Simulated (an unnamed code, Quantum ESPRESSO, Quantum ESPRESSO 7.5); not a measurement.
# Be chain with one bond drawn out by 0.6 Å: ballistic transmission

Aim: the zero-bias transmission with pwcond for this junction: Be chain with one bond drawn out by 0.6 Å.

Calculated with Quantum ESPRESSO 7.5; plane-wave DFT, PBE, GBRV ultrasoft pseudopotentials (cross-check by the unnamed code with PAW datasets).

### Step 1. The structure

The cell holds 10 atoms: 10 Be. Cell: a = 7.500 Å, b = 7.500 Å, c = 22.100 Å, α = 90.0°, β = 90.0°, γ = 90.0°. Regions: left lead, 5 atoms (5 Be); right lead, 5 atoms (5 Be). Vacuum lies along a and b. The structure is stacked along c, and the current runs across the ab planes.

### Step 2. Ground state

One periodic cell holds a stretch of lead, the junction and more lead; the atoms stay as built.

Contents of scf.in:

```
&control
  prefix = 'scf'
  outdir = './out'
  pseudo_dir = './pseudo'
  calculation = 'scf'
  tprnfor = .true.
/
&system
  ibrav = 0
  nat = 10
  ntyp = 1
  ecutwfc = 34
  ecutrho = 170
  occupations = 'smearing'
  smearing = 'mv'
  degauss = 0.01
/
&electrons
  conv_thr = 1e-07
  mixing_beta = 0.25
  electron_maxstep = 120
  mixing_mode = 'local-TF'
/
ATOMIC_SPECIES
  Be  9.0122  be_pbe_v1.4.uspp.F.UPF
CELL_PARAMETERS angstrom
  7.50000000000000 0.00000000000000 0.00000000000000
  0.00000000000000 7.50000000000000 0.00000000000000
  0.00000000000000 0.00000000000000 22.10000000000000
ATOMIC_POSITIONS crystal
  Be  0.500000000000 0.500000000000 0.000000000000
  Be  0.500000000000 0.500000000000 0.097285067873
  Be  0.500000000000 0.500000000000 0.194570135747
  Be  0.500000000000 0.500000000000 0.291855203620
  Be  0.500000000000 0.500000000000 0.389140271493
  Be  0.500000000000 0.500000000000 0.513574660633
  Be  0.500000000000 0.500000000000 0.610859728507
  Be  0.500000000000 0.500000000000 0.708144796380
  Be  0.500000000000 0.500000000000 0.805429864253
  Be  0.500000000000 0.500000000000 0.902714932127
K_POINTS automatic
  1 1 3 0 0 0
```

Run with:

```sh
OMP_NUM_THREADS=1 mpirun -n 2 pw.x -nk 1 -in scf.in > scf.out
```

What it wrote:

```text
Program PWSCF v.7.5 starts
[citation notice left out]

     Parallel version (MPI & OpenMP), running on       2 processor cores
     Number of MPI processes:                 2
     Threads/MPI process:                     1

     MPI processes distributed on     1 nodes
[...]
Current dimensions of program PWSCF are:
     Max number of different atomic species (ntypx) = 10
     Max number of k-points (npk) =  40000
     Max angular momentum in pseudopotentials (lmaxx) =  4
     Message from routine setup:
     using ibrav=0 with symmetry is DISCOURAGED, use correct ibrav instead

     R & G space division:  proc/nbgrp/npool/nimage =       2
     Subspace diagonalization in iterative solution of the eigenvalue problem:
     a serial algorithm will be used

     Parallelization info
     --------------------
     sticks:   dense  smooth     PW     G-vecs:    dense   smooth      PW
     Min        1354    1088    276               157062   112376   14446
     Max        1355    1089    277               157075   112387   14457
     Sum        2709    2177    553               314137   224763   28903

     Using Slab Decomposition

     bravais-lattice index     =            0
     lattice parameter (alat)  =      14.1729  a.u.
     unit-cell volume          =    8389.0233 (a.u.)^3
     number of atoms/cell      =           10
     number of atomic types    =            1
     number of electrons       =        40.00
     number of Kohn-Sham states=           24
     kinetic-energy cutoff     =      34.0000  Ry
     charge density cutoff     =     170.0000  Ry
     scf convergence threshold =      1.0E-07
     mixing beta               =       0.2500
     number of iterations used =            8  local-TF  mixing
     Exchange-correlation=  SLA  PW   PBX  PBC
                           (   1   4   3   4   0   0   0)

     celldm(1)=  14.172946  celldm(2)=   0.000000  celldm(3)=   0.000000
     celldm(4)=   0.000000  celldm(5)=   0.000000  celldm(6)=   0.000000

     crystal axes: (cart. coord. in units of alat)
               a(1) = (   1.000000   0.000000   0.000000 )
               a(2) = (   0.000000   1.000000   0.000000 )
               a(3) = (   0.000000   0.000000   2.946667 )

     reciprocal axes: (cart. coord. in units 2 pi/alat)
               b(1) = (  1.000000  0.000000  0.000000 )
               b(2) = (  0.000000  1.000000  0.000000 )
               b(3) = (  0.000000  0.000000  0.339367 )

     PseudoPot. # 1 for Be read from file:
     ./pseudo/be_pbe_v1.4.uspp.F.UPF
     Pseudo is Ultrasoft, Zval =  4.0
     Generated by new atomic code, or converted to UPF format
     Using radial grid of  769 points,  6 beta functions with:
                l(1) =   0
                l(2) =   0
                l(3) =   0
                l(4) =   1
                l(5) =   1
                l(6) =   2
     Q(r) pseudized with 10 coefficients,  rinner =    1.000   1.000   1.000
                                                       1.000   1.000

     atomic species   valence    mass     pseudopotential
     Be                4.00     9.01220     Be( 1.00)

      8 Sym. Ops. (no inversion) found

   Cartesian axes

     site n.     atom                  positions (alat units)
         1        Be     tau(   1) = (   0.5000000   0.5000000   0.0000000  )
         2        Be     tau(   2) = (   0.5000000   0.5000000   0.2866667  )
         3        Be     tau(   3) = (   0.5000000   0.5000000   0.5733333  )
         4        Be     tau(   4) = (   0.5000000   0.5000000   0.8600000  )
         5        Be     tau(   5) = (   0.5000000   0.5000000   1.1466667  )
         6        Be     tau(   6) = (   0.5000000   0.5000000   1.5133333  )
         7        Be     tau(   7) = (   0.5000000   0.5000000   1.8000000  )
         8        Be     tau(   8) = (   0.5000000   0.5000000   2.0866667  )
         9        Be     tau(   9) = (   0.5000000   0.5000000   2.3733333  )
        10        Be     tau(  10) = (   0.5000000   0.5000000   2.6600000  )

     number of k points=     2  Marzari-Vanderbilt smearing, width (Ry)=  0.0100
                       cart. coord. in units 2pi/alat
        k(    1) = (   0.0000000   0.0000000   0.0000000), wk =   0.6666667
        k(    2) = (   0.0000000   0.0000000   0.1131222), wk =   1.3333333

     Dense  grid:   314137 G-vectors     FFT dimensions: (  60,  60, 180)

     Smooth grid:   224763 G-vectors     FFT dimensions: (  54,  54, 160)

     Estimated max dynamical RAM per process >     489.60 MB

     Estimated total dynamical RAM >     979.20 MB

     Initial potential from superposition of free atoms

     starting charge      39.9984, renormalised to      40.0000

     negative rho (up, down):  8.950E-03 0.000E+00
     Starting wfcs are   50 randomized atomic wfcs

     total cpu time spent up to now is        2.8 secs

     per-process dynamical memory:   130.5 Mb

     Self-consistent Calculation

     iteration #  1     ecut=    34.00 Ry     beta= 0.25
     Davidson diagonalization with overlap
     ethr =  1.00E-02,  avg # of iterations =  2.0

     negative rho (up, down):  2.758E-03 0.000E+00

     total cpu time spent up to now is        8.1 secs

     total energy              =    -280.80110488 Ry
     estimated scf accuracy    <       0.63101302 Ry

     iteration #  2     ecut=    34.00 Ry     beta= 0.25
[...]
negative rho (up, down):  1.044E-05 0.000E+00

[...]
total energy              =    -280.59901550 Ry
     estimated scf accuracy    <       0.49286155 Ry

     iteration #  3     ecut=    34.00 Ry     beta= 0.25
[...]
Minimization algorithm failed to find Fermi energy: reverting to bisection
     Possible cause: smearing is larger than the electronic band-gap.

     negative rho (up, down):  2.479E-05 0.000E+00

[...]
total energy              =    -280.66380074 Ry
     estimated scf accuracy    <       0.04839487 Ry

     iteration #  4     ecut=    34.00 Ry     beta= 0.25
[...]
Minimization algorithm failed to find Fermi energy: reverting to bisection
     Possible cause: smearing is larger than the electronic band-gap.

     negative rho (up, down):  8.077E-04 0.000E+00

[...]
total energy              =    -280.64779556 Ry
     estimated scf accuracy    <       0.04084859 Ry

     iteration #  5     ecut=    34.00 Ry     beta= 0.25
[...]
Minimization algorithm failed to find Fermi energy: reverting to bisection
     Possible cause: smearing is larger than the electronic band-gap.

     negative rho (up, down):  7.383E-04 0.000E+00

[...]
total energy              =    -280.65173142 Ry
     estimated scf accuracy    <       0.00338281 Ry

     iteration #  6     ecut=    34.00 Ry     beta= 0.25
[...]
negative rho (up, down):  9.326E-03 0.000E+00

[...]
total energy              =    -280.65446497 Ry
     estimated scf accuracy    <       0.00091592 Ry

     iteration #  7     ecut=    34.00 Ry     beta= 0.25
[...]
negative rho (up, down):  1.228E-02 0.000E+00

[...]
total energy              =    -280.65499360 Ry
     estimated scf accuracy    <       0.00018984 Ry

     iteration #  8     ecut=    34.00 Ry     beta= 0.25
[...]
negative rho (up, down):  1.282E-02 0.000E+00

[...]
total energy              =    -280.65501607 Ry
     estimated scf accuracy    <       0.00039759 Ry

     iteration #  9     ecut=    34.00 Ry     beta= 0.25
[...]
negative rho (up, down):  1.294E-02 0.000E+00

[...]
total energy              =    -280.65504604 Ry
     estimated scf accuracy    <       0.00007153 Ry

     iteration # 10     ecut=    34.00 Ry     beta= 0.25
[...]
negative rho (up, down):  1.129E-02 0.000E+00

[...]
total energy              =    -280.65508777 Ry
     estimated scf accuracy    <       0.00006877 Ry

     iteration # 11     ecut=    34.00 Ry     beta= 0.25
[...]
negative rho (up, down):  1.277E-02 0.000E+00

[...]
total energy              =    -280.65493040 Ry
     estimated scf accuracy    <       0.00006962 Ry

     iteration # 12     ecut=    34.00 Ry     beta= 0.25
[...]
Minimization algorithm failed to find Fermi energy: reverting to bisection
     Possible cause: smearing is larger than the electronic band-gap.

     negative rho (up, down):  1.025E-02 0.000E+00

[...]
total energy              =    -280.65508440 Ry
     estimated scf accuracy    <       0.00001353 Ry

     iteration # 13     ecut=    34.00 Ry     beta= 0.25
[...]
Minimization algorithm failed to find Fermi energy: reverting to bisection
     Possible cause: smearing is larger than the electronic band-gap.

     negative rho (up, down):  1.088E-02 0.000E+00

[...]
total energy              =    -280.65505076 Ry
     estimated scf accuracy    <       0.00000449 Ry

     iteration # 14     ecut=    34.00 Ry     beta= 0.25
[...]
negative rho (up, down):  1.072E-02 0.000E+00

[...]
total energy              =    -280.65508702 Ry
     estimated scf accuracy    <       0.00000130 Ry

     iteration # 15     ecut=    34.00 Ry     beta= 0.25
[...]
negative rho (up, down):  1.076E-02 0.000E+00

[...]
total energy              =    -280.65507603 Ry
     estimated scf accuracy    <       0.00000188 Ry

     iteration # 16     ecut=    34.00 Ry     beta= 0.25
[...]
negative rho (up, down):  1.071E-02 0.000E+00

[...]
total energy              =    -280.65508183 Ry
     estimated scf accuracy    <       0.00000025 Ry

     iteration # 17     ecut=    34.00 Ry     beta= 0.25
[...]
negative rho (up, down):  1.072E-02 0.000E+00

[...]
End of self-consistent calculation

          k = 0.0000 0.0000 0.0000 ( 28085 PWs)   bands (ev):

  -103.5021-103.4995-103.0710-103.0660-103.0232-103.0191-103.0101-103.0074
  -103.0014-102.9981  -6.4121  -6.2334  -6.0516  -5.5832  -5.3312  -4.5615
    -4.2877  -3.3445  -3.1026  -2.4965  -2.1885  -2.1884  -1.9347  -1.9347

          k = 0.0000 0.0000 0.1131 ( 28090 PWs)   bands (ev):

  -103.5021-103.4995-103.0710-103.0660-103.0231-103.0190-103.0099-103.0075
  -103.0015-102.9984  -6.4043  -6.2663  -5.9861  -5.6992  -5.1751  -4.7721
    -4.0499  -3.5932  -2.8978  -2.5619  -2.1755  -2.1755  -1.9944  -1.9944

     the Fermi energy is    -2.4072 ev

!    total energy              =    -280.65508735 Ry
     estimated scf accuracy    <       0.00000006 Ry
     smearing contrib. (-TS)   =       0.00163257 Ry
     internal energy E=F+TS    =    -280.65671992 Ry

     The total energy is F=E-TS. E is the sum of the following terms:
     one-electron contribution =    -338.18665468 Ry
     hartree contribution      =     121.05909156 Ry
     xc contribution           =     -48.55243912 Ry
     ewald contribution        =     -14.97671768 Ry

     convergence has been achieved in  17 iterations

     Forces acting on atoms (cartesian axes, Ry/au):

     atom    1 type  1   force =     0.00000000    0.00000000   -0.00002787
     atom    2 type  1   force =     0.00000000    0.00000000    0.00017194
     atom    3 type  1   force =     0.00000000    0.00000000    0.00017202
     atom    4 type  1   force =     0.00000000    0.00000000    0.00016178
     atom    5 type  1   force =     0.00000000    0.00000000    0.05732266
     atom    6 type  1   force =     0.00000000    0.00000000   -0.05733884
     atom    7 type  1   force =     0.00000000    0.00000000    0.00019549
     atom    8 type  1   force =     0.00000000    0.00000000   -0.00052523
     atom    9 type  1   force =     0.00000000    0.00000000   -0.00005762
     atom   10 type  1   force =     0.00000000    0.00000000   -0.00007434

     Total force =     0.081080     Total SCF correction =     0.000175

[...]
=------------------------------------------------------------------------------=
   JOB DONE.
=------------------------------------------------------------------------------=
```

Run time: 89 s. Hardware: 2 MPI ranks of Arm Neoverse N1, shared host; peak memory 0.96 GiB; 3 min of CPU time.

Numbers from this step:

| Property | Result |
| --- | --- |
| free energy | -3818.5070 eV |
| Fermi energy | -2.407 eV |

The program's own clock; routines nest. Time by routine:

```csv
routine,wall time (s),calls
PWSCF,88.36,1
electrons,84.25,1
c_bands,33.64,17
cegterg,31.93,34
h_psi,27.23,110
fftw,24.74,4906
mix_rho,22.71,17
vloc_psi,21.94,110
sum_band,15.59,17
ffts,14.24,2003
newd,9.56,18
calbec,3.86,152
v_of_rho,3.17,18
init_run,2.75,1
```

The run needed 17 iterations to bring the estimated error under 1e-07 Ry; the largest force on any atom, held or free, is 1.47 eV/Å.

(Part 1 of 3 ends here.)

[Logs are printed without paths, hosts, clocks, repeated set-up lines and the standing remarks that a program may print on its own settings, such as how far it seeks lower states.]

[Hosts, paths, dates, database ids (printed as entryN), source tags and the programs' standing remarks are cut or masked in the printed files.]

[Maps of the electrostatic potential energy from the unnamed code leave out the sawtooth potential of an applied field or a dipole correction, so their vacuum need not be flat; planar profiles and work functions include it.]
